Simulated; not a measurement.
# Y2CF2 MXene bilayer (AA) in a perpendicular field, part 2 of 4

What dipole does a perpendicular field induce in the Y2CF2 MXene bilayer (AA), and does the gap follow? A positive field points along +c.

Plane-wave DFT, PBE-D3(BJ), built-in PAW (the session's first sound run).

So far. Step 2 (Relaxing the slab): The lattice constant a goes from 3.478 to 3.591 Å.

In doubt: Bader basins on short bonds can need a finer grid (steps 3, 7), which would bear on Bader charges.

## Step 3: Atoms held, field 0

A sawtooth potential applies the field, turning back in the middle of the vacuum. With the dipole correction the typed value is the field outside the slab. The induced dipole is small, so the SCF threshold is tight.

The cell differs from the one that the last finished run ended in (c 56.010 → 29.558 Å).

input.yaml reads:

```yaml
crystal:
  lattice:
    - [3.5909093606, 0.0, 0.0]
    - [-1.7954546803, 3.109818729, 0.0]
    - [0.0, 0.0, 29.557692505]
  atoms:
    - { symbol: F, position: [0.3333333333, 0.6666666667, 0.3044892628] }
    - { symbol: "Y", position: [0.6666666667, 0.3333333333, 0.3437338961] }
    - { symbol: C, position: [0.0, 0.0, 0.3899332525] }
    - { symbol: "Y", position: [0.3333333333, 0.6666666667, 0.4359489666] }
    - { symbol: F, position: [0.6666666667, 0.3333333333, 0.4740220201] }
    - { symbol: F, position: [0.3333333333, 0.6666666667, 0.5259779799] }
    - { symbol: "Y", position: [0.6666666667, 0.3333333333, 0.5640510334] }
    - { symbol: C, position: [0.0, 0.0, 0.6100667475] }
    - { symbol: "Y", position: [0.3333333333, 0.6666666667, 0.6562661039] }
    - { symbol: F, position: [0.6666666667, 0.3333333333, 0.6955107372] }
kpoints:
  mp_grid: { grid: [18, 18, 1] }
  band_path:
    path: [[0, 0, 0], [0.5, 0, 0], [0.33333333, 0.33333333, 0], [0, 0, 0]]
    npoints: 16
hamiltonian:
  xc: pbe
  dispersion: d3bj
scf:
  occupations: { method: fermi_dirac, width: 0.02585 }
  convergence: { dr2_threshold: 1.0e-10 }
efield:
  axis: 3
  dipole_correction: true
  ramp_position: 0.97
  ramp_width: 0.06
  amplitude: 0
output:
  dos: { projected: true, e_range: [-6, 5] }
  bader: true
  write_potential: true
  write_density: true
  volumetric_format: npy
  elf: true
```

Started as:

```sh
> dft run input.yaml --threads 4 --pin off --max-ram 6144MiB --backend cpu --events-out ev --progress --plain --runs-dir out
```

Numbers of over 12 decimals in the logs are rounded to 6 here.

The program printed:

```text
[...]
Crystal: 10 atoms, lattice volume = 330.073 Å³
Basis set: ecut = 420 eV, 6327 PW (Γ)
Bands: 50, of which v1, the nominal top of the filled ones, is band 40 counted from 1 (39 counted from 0)
Symmetry: 6 space group operations
k-points: 37 of 324 (time reversal used)
[...]
SCF iter   1: F=—  HF=-19144.862019 eV  |F-HF|=—  |Δ(HF+E_count)|=         —  Δρ=3.21e-3  dr2=3.52e-2  ethr=1.77e-3  p=-0.000 e·Å  D=-1.22e-14 V/Å  ΔV_dip=0.00 eV  dr2_dipole=2.50e-9  V_vac-E_F(+/−)=3.31/3.31 eV  ⟨swp⟩=8.0  Hψ=8347  notcnv=0  defer=9
efield: sawtooth ramp at fractional position 0.9700 (set: `efield.ramp_position`, or a place that a band, a saddle search or an elastic batch's reference lends), width 0.0600; the density the first Hamiltonian is built on has a dipole p = -0.000 e·Å; the dipole correction subtracts the counter field D = -1.22e-14 V/Å, which shifts the + side's vacuum level by +0.00 eV against the − side's; the planar-averaged density in the ramp window peaks in size at 8.2e-6 e/Å³
[...]
SCF iter   2: F=—  HF=-19144.858910 eV  |F-HF|=—  |Δ(HF+E_count)|=   3.11e-3  Δρ=1.72e-3  dr2=1.94e-2  ethr=4.40e-5  p=-0.000 e·Å  D=-1.30e-5 V/Å  ΔV_dip=0.00 eV  dr2_dipole=3.41e-9  V_vac-E_F(+/−)=3.59/3.59 eV  ⟨swp⟩=3.2  Hψ=3423  notcnv=0  defer=135
[...]
SCF iter  12: F=-19144.856314 eV  HF=-19144.856314 eV  |F-HF|=3.64e-11  |Δ(HF+E_count)|=  3.64e-11  Δρ=1.52e-7  dr2=5.29e-11  ethr=1.00e-12  p=-0.000 e·Å  D=-1.61e-8 V/Å  ΔV_dip=0.00 eV  dr2_dipole=3.39e-14  V_vac-E_F(+/−)=3.67/3.67 eV  ⟨swp⟩=13.6  Hψ=5501  notcnv=0
SCF 1 converged in 12 iterations: F = -19144.856314 eV  dr2 = 5.29e-11
[...]
NSCF: frozen V_eff on 49 k-points
efield: sawtooth ramp at fractional position 0.9700 (kept from the solve that this one continues, or follows in the run), width 0.0600; the density the first Hamiltonian is built on has a dipole p = -0.000 e·Å; the dipole correction subtracts the counter field D = -1.61e-8 V/Å, which shifts the + side's vacuum level by +0.00 eV against the − side's; the planar-averaged density in the ramp window peaks in size at 4.3e-7 e/Å³
[...]
SCF converged after 12 iterations
Free energy (F): -19144.856314 eV
[...]
Internal energy: -19144.856314 eV  (E = F + TS)
E sigma→0 (E₀):  -19144.856314 eV
Fermi energy:    2.834793 eV
Dipole field:    D = 0.000000 V/Å  (p = 0.000000 e·Å, saw-weighted, corrected)
Work function:   Φ+ = 3.6703 eV   Φ− = 3.6703 eV
Levels:          The Fermi level and band energies are counted from a zero that moves with the ramp; work functions are not
[...]
--- Band table (eV; the first three rows and the last of 37) ---
  k-point 0: bands = [... 36 lower, 2.2551, 2.2551, 2.2556, 2.2556, 5.0925, 5.1159, 5.3609, 5.3609, ... 6 higher]
  k-point 1: bands = [... 36 lower, 2.1497, 2.1750, 2.2342, 2.2518, 5.1118, 5.1218, 5.3087, 5.3378, ... 6 higher]
  k-point 2: bands = [... 36 lower, 1.8969, 1.9579, 2.1962, 2.2258, 4.9476, 5.0021, 5.2942, 5.3482, ... 6 higher]
  k-point 36: bands = [... 36 lower, 1.1115, 1.1115, 1.6722, 1.7001, 5.1013, 5.3186, 6.1221, 6.1221, ... 6 higher]
--- Bader charges: 10 sites ---
  site symbol  charge [e]  shift [e]
     0      F     -0.8378     0.0001
     1      Y      1.9320     0.0001
     2      C     -2.1943     0.0002
     3      Y      1.9388     0.0001
     4      F     -0.8387     0.0001
     5      F     -0.8387     0.0001
     6      Y      1.9388     0.0001
     7      C     -2.1943     0.0002
     8      Y      1.9320     0.0001
     9      F     -0.8378     0.0001
  estimated error of the sums over rays = 6.7e-4 e
```

Run time: 25 s. Hardware: 4 threads of Intel Xeon 6975P-C (Granite Rapids), shared host; peak memory 1.3 GiB.

Numbers from this step:

```
gap on the k-mesh                  : 1.121 eV
dipole along the normal            : 3.22e-7 e·Å
gap along the path                 : 1.120 eV
smallest direct gap along the path : 1.281 eV
ionisation energy, upper face      : 4.249 eV
electron affinity, upper face      : 3.129 eV
gap, the smaller of path and mesh  : 1.120 eV
```

Running mean over a fixed 2.5 Å (it still follows the layers) of the planar mean; the ramp of the sawtooth is left out. Electron's electrostatic potential energy less the Fermi level against z:

| z (Å) | electron's electrostatic potential energy less the Fermi level (eV) |
| --- | --- |
| 4 | 3.67 |
| 5 | 3.67 |
| 6 | 3.67 |
| 7 | 3.55 |
| 8 | 1.04 |
| 9 | -4.60 |
| 10 | -8.27 |
| 11 | -7.53 |
| 12 | -7.47 |
| 13 | -8.43 |
| 14 | -5.66 |
| 15 | -4.13 |
| 16 | -7.39 |
| 17 | -8.41 |
| 18 | -7.04 |
| 19 | -8.23 |
| 20 | -7.48 |
| 21 | -1.75 |
| 22 | 2.66 |
| 23 | 3.64 |
| 24 | 3.67 |
| 25 | 3.67 |
| 26 | 3.67 |

The density of states has structure finer than the step of the table below, so its rows give means over 0.25 eV, whole bins alone (the curve runs from -6 to 2.52 eV). Peaks (eV: height): -1.950: 11.6, -1.340: 12.1, -1.150: 16.9, -0.760: 11.4, 1.940: 4.42, 2.270: 5.60, 2.460: 7.33.

Table of density of states by energy, zero at the Fermi level of the run, which the smearing sets inside the gap; means over each step:

| energy (eV) | density of states (states/eV a cell) |
| --- | --- |
| -2.50 | 0 |
| -2.25 | 0.486 |
| -2.00 | 8.46 |
| -1.75 | 6.52 |
| -1.50 | 5.01 |
| -1.25 | 11.4 |
| -1.00 | 6.39 |
| -0.75 | 7.22 |
| -0.50 | 0.618 |
| -0.25 | 0 |
| 0.00 | 0 |
| 0.25 | 0 |
| 0.50 | 0.177 |
| 0.75 | 1.33 |
| 1.00 | 1.99 |
| 1.25 | 2.19 |
| 1.50 | 2.42 |
| 1.75 | 2.96 |
| 2.00 | 3.09 |
| 2.25 | 2.80 |

Projected DOS per atom over height of the atomic layer and energy from the Fermi level. Layers: F Y C Y F F Y C Y F from below.

Values in states/eV, 22 rows by 10 columns, each cell a mean:
```
0.05 0.83 0.08 0.67 0.04 0.04 0.67 0.08 0.83 0.05
0.04 0.72 0.07 0.68 0.04 0.04 0.68 0.07 0.72 0.04
0.04 0.57 0.06 0.54 0.04 0.04 0.54 0.06 0.57 0.04
0.03 0.48 0.05 0.46 0.03 0.03 0.46 0.05 0.48 0.03
0.02 0.34 0.02 0.32 0.02 0.02 0.32 0.02 0.34 0.02
0.00 0.02 0.00 0.02 0.00 0.00 0.02 0.00 0.02 0.00
0.00 0.00 0.00 0.00 0.00 0.00 0.00 0.00 0.00 0.00
0.00 0.01 0.03 0.01 0.00 0.00 0.01 0.03 0.01 0.00
0.04 0.56 1.78 0.56 0.04 0.04 0.56 1.78 0.56 0.04
0.06 1.01 3.16 0.99 0.06 0.06 0.99 3.16 1.01 0.06
0.07 0.58 1.55 0.58 0.07 0.07 0.58 1.55 0.58 0.07
0.14 0.78 2.08 0.81 0.12 0.12 0.81 2.08 0.78 0.14
0.01 0.03 0.09 0.03 0.01 0.01 0.03 0.09 0.03 0.01
0.00 0.00 0.00 0.00 0.00 0.00 0.00 0.00 0.00 0.00
0.00 0.00 0.00 0.00 0.00 0.00 0.00 0.00 0.00 0.00
0.00 0.00 0.00 0.00 0.00 0.00 0.00 0.00 0.00 0.00
0.00 0.00 0.00 0.00 0.00 0.00 0.00 0.00 0.00 0.00
0.00 0.00 0.00 0.00 0.00 0.00 0.00 0.00 0.00 0.00
0.00 0.00 0.00 0.00 0.00 0.00 0.00 0.00 0.00 0.00
0.00 0.00 0.00 0.00 0.00 0.00 0.00 0.00 0.00 0.00
0.00 0.00 0.00 0.00 0.00 0.00 0.00 0.00 0.00 0.00
0.00 0.00 0.00 0.00 0.00 0.00 0.00 0.00 0.00 0.00
```
Columns: height of the atomic layer (Å) from 9 to 20.6 (not evenly spaced); rows upwards: energy from the Fermi level (eV) from -5.96 to 2.5.

Electronic bands along the path, in eV, zero at the Fermi level of the run, which the smearing sets inside the gap:

| point | band 37 | band 38 | band 39 | band 40 | band 41 | band 42 | band 43 | band 44 |
| --- | --- | --- | --- | --- | --- | --- | --- | --- |
| Γ | -0.58 | -0.58 | -0.58 | -0.58 | 2.26 | 2.28 | 2.53 | 2.53 |
| halfway | -1.46 | -1.39 | -0.73 | -0.70 | 1.30 | 1.43 | 2.75 | 2.96 |
| M | -1.16 | -1.11 | -0.76 | -0.74 | 0.54 | 0.74 | 3.68 | 4.00 |
| halfway | -1.28 | -1.25 | -1.16 | -1.12 | 1.38 | 1.54 | 3.38 | 3.71 |
| K | -1.72 | -1.72 | -1.16 | -1.13 | 2.27 | 2.48 | 3.29 | 3.29 |
| halfway | -1.43 | -1.38 | -1.00 | -1.00 | 2.01 | 2.01 | 2.11 | 2.18 |
| Γ | -0.58 | -0.58 | -0.58 | -0.58 | 2.26 | 2.28 | 2.53 | 2.53 |

Electrostatic potential energy in the ca plane at fractional y = 0.333, with atoms of Y and F within 0.2 Å of it. With pseudopotentials it is smooth inside the atoms' cores, unlike the true potential.

Ten even steps from '0' (-50 eV) to '9' (7 eV), each cell a mean:
```
86557899998899999986557899998899999999999999
62002799999953599862003799999963599999999999
40000589999721279840000589999821179999999999
51001689999831389850001689999831289999999999
74225899999987899874225899999987899999999999
88778999988889999988778999988899999999999999
99999999887789999999999999887789999999999999
99999999877789999999999999877789999999999999
98889999988889999998889999988889999999999999
```
Columns run along c (16.0 Å, from fractional 0.32 to 0.86 of the cell; values clipped at the 3rd and 97th percentile), rows up along a (3.6 Å). Atoms in or near the plane, at fractional coordinates: Y at (0.34, 0.67), F at (0.47, 0.67), Y at (0.56, 0.67), F at (0.70, 0.67).

ELF in the ca plane at fractional y = 0.333, with atoms of Y and F within 0.2 Å of it. It is the smooth field of the valence electrons, not physical close to the nuclei.

Ten even steps from '0' (0.00) to '9' (0.85), each cell a mean:
```
00000000000000000000014663234210146520015763
00000000000000000000059999412201599971069998
00000000000000000000179669611102886893189679
00000000000000000000169889611101798982179889
00000000000000000000027997223200378840048996
00000000000000000011101221365310013200101322
00000000000000000024431014786322200002421025
00000000000000000124541026886323310003531036
00000000000000000013320012576311100001210013
```
Columns run along c (16.0 Å, from fractional 0.05 to 0.59 of the cell), rows up along a (3.6 Å). Atoms in or near the plane, at fractional coordinates: Y at (0.34, 0.67), F at (0.47, 0.67), Y at (0.56, 0.67).

Valence density in the ca plane at fractional y = 0.333, with atoms of Y and F within 0.2 Å of it. It is the smooth field of the valence electrons, not physical close to the nuclei.

Values in units of 1e0 e/Å³, 5 rows by 16 columns, each cell a mean:
```
1.0 1.2 0.2 0.1 1.0 0.7 0.2 1.6 0.5 0.1 0.2 1.3 0.1 0.0 0.0 0.0
2.3 2.7 0.2 0.1 5.2 3.6 0.6 3.5 1.2 0.1 0.6 7.8 0.5 0.0 0.0 0.0
1.1 1.3 0.2 0.1 1.1 0.8 0.3 1.7 0.5 0.1 0.2 1.5 0.1 0.0 0.0 0.0
0.2 0.2 0.3 0.3 0.2 0.1 0.1 0.2 0.3 0.3 0.3 0.1 0.0 0.0 0.0 0.0
0.1 0.2 0.3 0.3 0.2 0.1 0.1 0.1 0.3 0.3 0.3 0.1 0.0 0.0 0.0 0.0
```
Columns run along c (16.0 Å, from fractional 0.32 to 0.86 of the cell), rows up along a (3.6 Å). Atoms in or near the plane, at fractional coordinates: Y at (0.34, 0.67), F at (0.47, 0.67), Y at (0.56, 0.67), F at (0.70, 0.67).

The gap is 1.12 eV, with the valence edge 4.25 eV and the conduction edge 3.13 eV under the upper vacuum level.

## Step 4: Single point, field 0.1 V/Å

input.yaml, as its differences from that of step 3:

```diff
@@ -32,6 +32,4 @@
   ramp_width: 0.06
-  amplitude: 0
+  amplitude: 0.1
 output:
-  dos: { projected: true, e_range: [-6, 5] }
-  bader: true
   write_potential: true
@@ -39,2 +37 @@
   volumetric_format: npy
-  elf: true
```

The program printed:

```text
[...]
Crystal: 10 atoms, lattice volume = 330.073 Å³
Basis set: ecut = 420 eV, 6327 PW (Γ)
Bands: 50, of which v1, the nominal top of the filled ones, is band 40 counted from 1 (39 counted from 0)
Symmetry: 6 space group operations
k-points: 37 of 324 (time reversal used)
[...]
k-point 0: bands = [... 36 lower, 2.1781, 2.1781, 2.3318, 2.3318, 4.8949, 5.2984, 5.3077, 5.3077, ... 6 higher]
  k-point 1: bands = [... 36 lower, 2.0841, 2.1653, 2.2398, 2.3199, 4.9259, 5.2284, 5.2754, 5.3665, ... 6 higher]
  k-point 2: bands = [... 36 lower, 1.8445, 2.0096, 2.1324, 2.2888, 4.8725, 5.0581, 5.1572, 5.4428, ... 6 higher]
  k-point 36: bands = [... 36 lower, 1.1519, 1.1720, 1.6079, 1.7636, 5.0773, 5.3411, 6.0533, 6.1630, ... 6 higher]
[key lines of the parts left out:]
SCF converged after 17 iterations
Free energy (F): -19144.859446 eV
Fermi energy:    2.849856 eV
Dipole field:    D = 0.034346 V/Å  (p = 0.062650 e·Å, saw-weighted, corrected)
```

Run time: 17 s. Hardware: 4 threads; peak memory 1.2 GiB; 67 s of CPU time.

The dipole is 0.0627 e·Å, and the gap 1.017 eV.

## Step 5: Single point, field -0.1 V/Å

input.yaml, as its differences from that of step 4:

```diff
@@ -32,3 +32,3 @@
   ramp_width: 0.06
-  amplitude: 0.1
+  amplitude: -0.1
 output:
```

The program printed:

```text
[...]
Crystal: 10 atoms, lattice volume = 330.073 Å³
Basis set: ecut = 420 eV, 6327 PW (Γ)
Bands: 50, of which v1, the nominal top of the filled ones, is band 40 counted from 1 (39 counted from 0)
Symmetry: 6 space group operations
k-points: 37 of 324 (time reversal used)
[...]
k-point 0: bands = [... 36 lower, 2.1781, 2.1781, 2.3318, 2.3318, 4.8949, 5.2984, 5.3077, 5.3077, ... 6 higher]
  k-point 1: bands = [... 36 lower, 2.0841, 2.1653, 2.2398, 2.3199, 4.9259, 5.2284, 5.2754, 5.3665, ... 6 higher]
  k-point 2: bands = [... 36 lower, 1.8445, 2.0096, 2.1324, 2.2888, 4.8725, 5.0581, 5.1572, 5.4428, ... 6 higher]
  k-point 36: bands = [... 36 lower, 1.1519, 1.1720, 1.6079, 1.7636, 5.0773, 5.3411, 6.0533, 6.1630, ... 6 higher]
[key lines of the parts left out:]
SCF converged after 17 iterations
Free energy (F): -19144.859446 eV
Fermi energy:    2.849856 eV
Dipole field:    D = -0.034346 V/Å  (p = -0.062650 e·Å, saw-weighted, corrected)
```

Elapsed: 17 s, on 4 threads; peak memory 1.2 GiB; 67 s of CPU time.

The dipole is -0.0627 e·Å, and the gap 1.017 eV.

## Step 6: Single point, field 0.5 V/Å

input.yaml, as its differences from that of step 5:

```diff
@@ -32,3 +32,3 @@
   ramp_width: 0.06
-  amplitude: -0.1
+  amplitude: 0.5
 output:
```

The program printed:

```text
[...]
Crystal: 10 atoms, lattice volume = 330.073 Å³
Basis set: ecut = 420 eV, 6327 PW (Γ)
Bands: 50, of which v1, the nominal top of the filled ones, is band 40 counted from 1 (39 counted from 0)
Symmetry: 6 space group operations
k-points: 37 of 324 (time reversal used)
[...]
k-point 0: bands = [... 36 lower, 1.8634, 1.8634, 2.6263, 2.6263, 3.7593, 4.5126, 4.9978, 4.9978, ... 6 higher]
  k-point 1: bands = [... 36 lower, 1.7703, 1.8510, 2.5336, 2.6140, 3.8078, 4.5503, 4.9207, 5.0567, ... 6 higher]
  k-point 2: bands = [... 36 lower, 1.5414, 1.8189, 2.2994, 2.5821, 3.9445, 4.5637, 4.7891, 5.1725, ... 6 higher]
  k-point 36: bands = [... 36 lower, 1.2951, 1.4352, 1.4684, 2.0560, 4.8041, 5.5747, 5.7103, 5.9629, ... 6 higher]
[key lines of the parts left out:]
SCF converged after 17 iterations
Free energy (F): -19144.934706 eV
Fermi energy:    2.856176 eV
Dipole field:    D = 0.172117 V/Å  (p = 0.313958 e·Å, saw-weighted, corrected)
```

Elapsed: 19 s, on 4 threads; peak memory 1.2 GiB.

The dipole is 0.314 e·Å, and the gap 0.442 eV.

## Step 7: Single point, field -0.3 V/Å

input.yaml, as its differences from that of step 6:

```diff
@@ -32,4 +32,6 @@
   ramp_width: 0.06
-  amplitude: 0.5
+  amplitude: -0.3
 output:
+  dos: { projected: true, e_range: [-6, 5] }
+  bader: true
   write_potential: true
@@ -37 +39,2 @@
   volumetric_format: npy
+  elf: true
```

The program printed:

```text
[...]
Crystal: 10 atoms, lattice volume = 330.073 Å³
Basis set: ecut = 420 eV, 6327 PW (Γ)
Bands: 50, of which v1, the nominal top of the filled ones, is band 40 counted from 1 (39 counted from 0)
Symmetry: 6 space group operations
k-points: 37 of 324 (time reversal used)
[...]
--- Bader charges: 10 sites ---
  site symbol  charge [e]  shift [e]
     0      F     -0.8319     0.0001
     1      Y      1.9404     0.0001
     2      C     -2.1944     0.0002
     3      Y      1.9315     0.0001
     4      F     -0.8405     0.0001
     5      F     -0.8369     0.0001
     6      Y      1.9460     0.0001
     7      C     -2.1939     0.0002
     8      Y      1.9235     0.0001
     9      F     -0.8438     0.0001
  estimated error of the sums over rays = 6.6e-4 e
[key lines of the parts left out:]
SCF converged after 16 iterations
Free energy (F): -19144.884515 eV
Fermi energy:    2.859616 eV
Dipole field:    D = -0.103107 V/Å  (p = -0.188078 e·Å, saw-weighted, corrected)
```

Elapsed: 29 s, on 4 threads; peak memory 1.2 GiB.

The dipole is -0.188 e·Å, and the gap 0.738 eV.

(Continued in part 3 of 4.)

[Logs are printed without paths, hosts, clocks, repeated set-up lines and the standing remarks that a program may print on its own settings, such as how far it seeks lower states.]

[Hosts, paths, dates, database ids (printed as entryN), source tags and the programs' standing remarks are cut or masked in the printed files.]

[Maps of the electrostatic potential energy from the program leave out the sawtooth potential of an applied field or a dipole correction, so their vacuum need not be flat; planar profiles and work functions include it.]

[The density of states shown here was stored with 400 of the rows of the run's finer table, so its peaks can read low, often by over a quarter, or be missed, and its means over a window can be off by a tenth or more.]
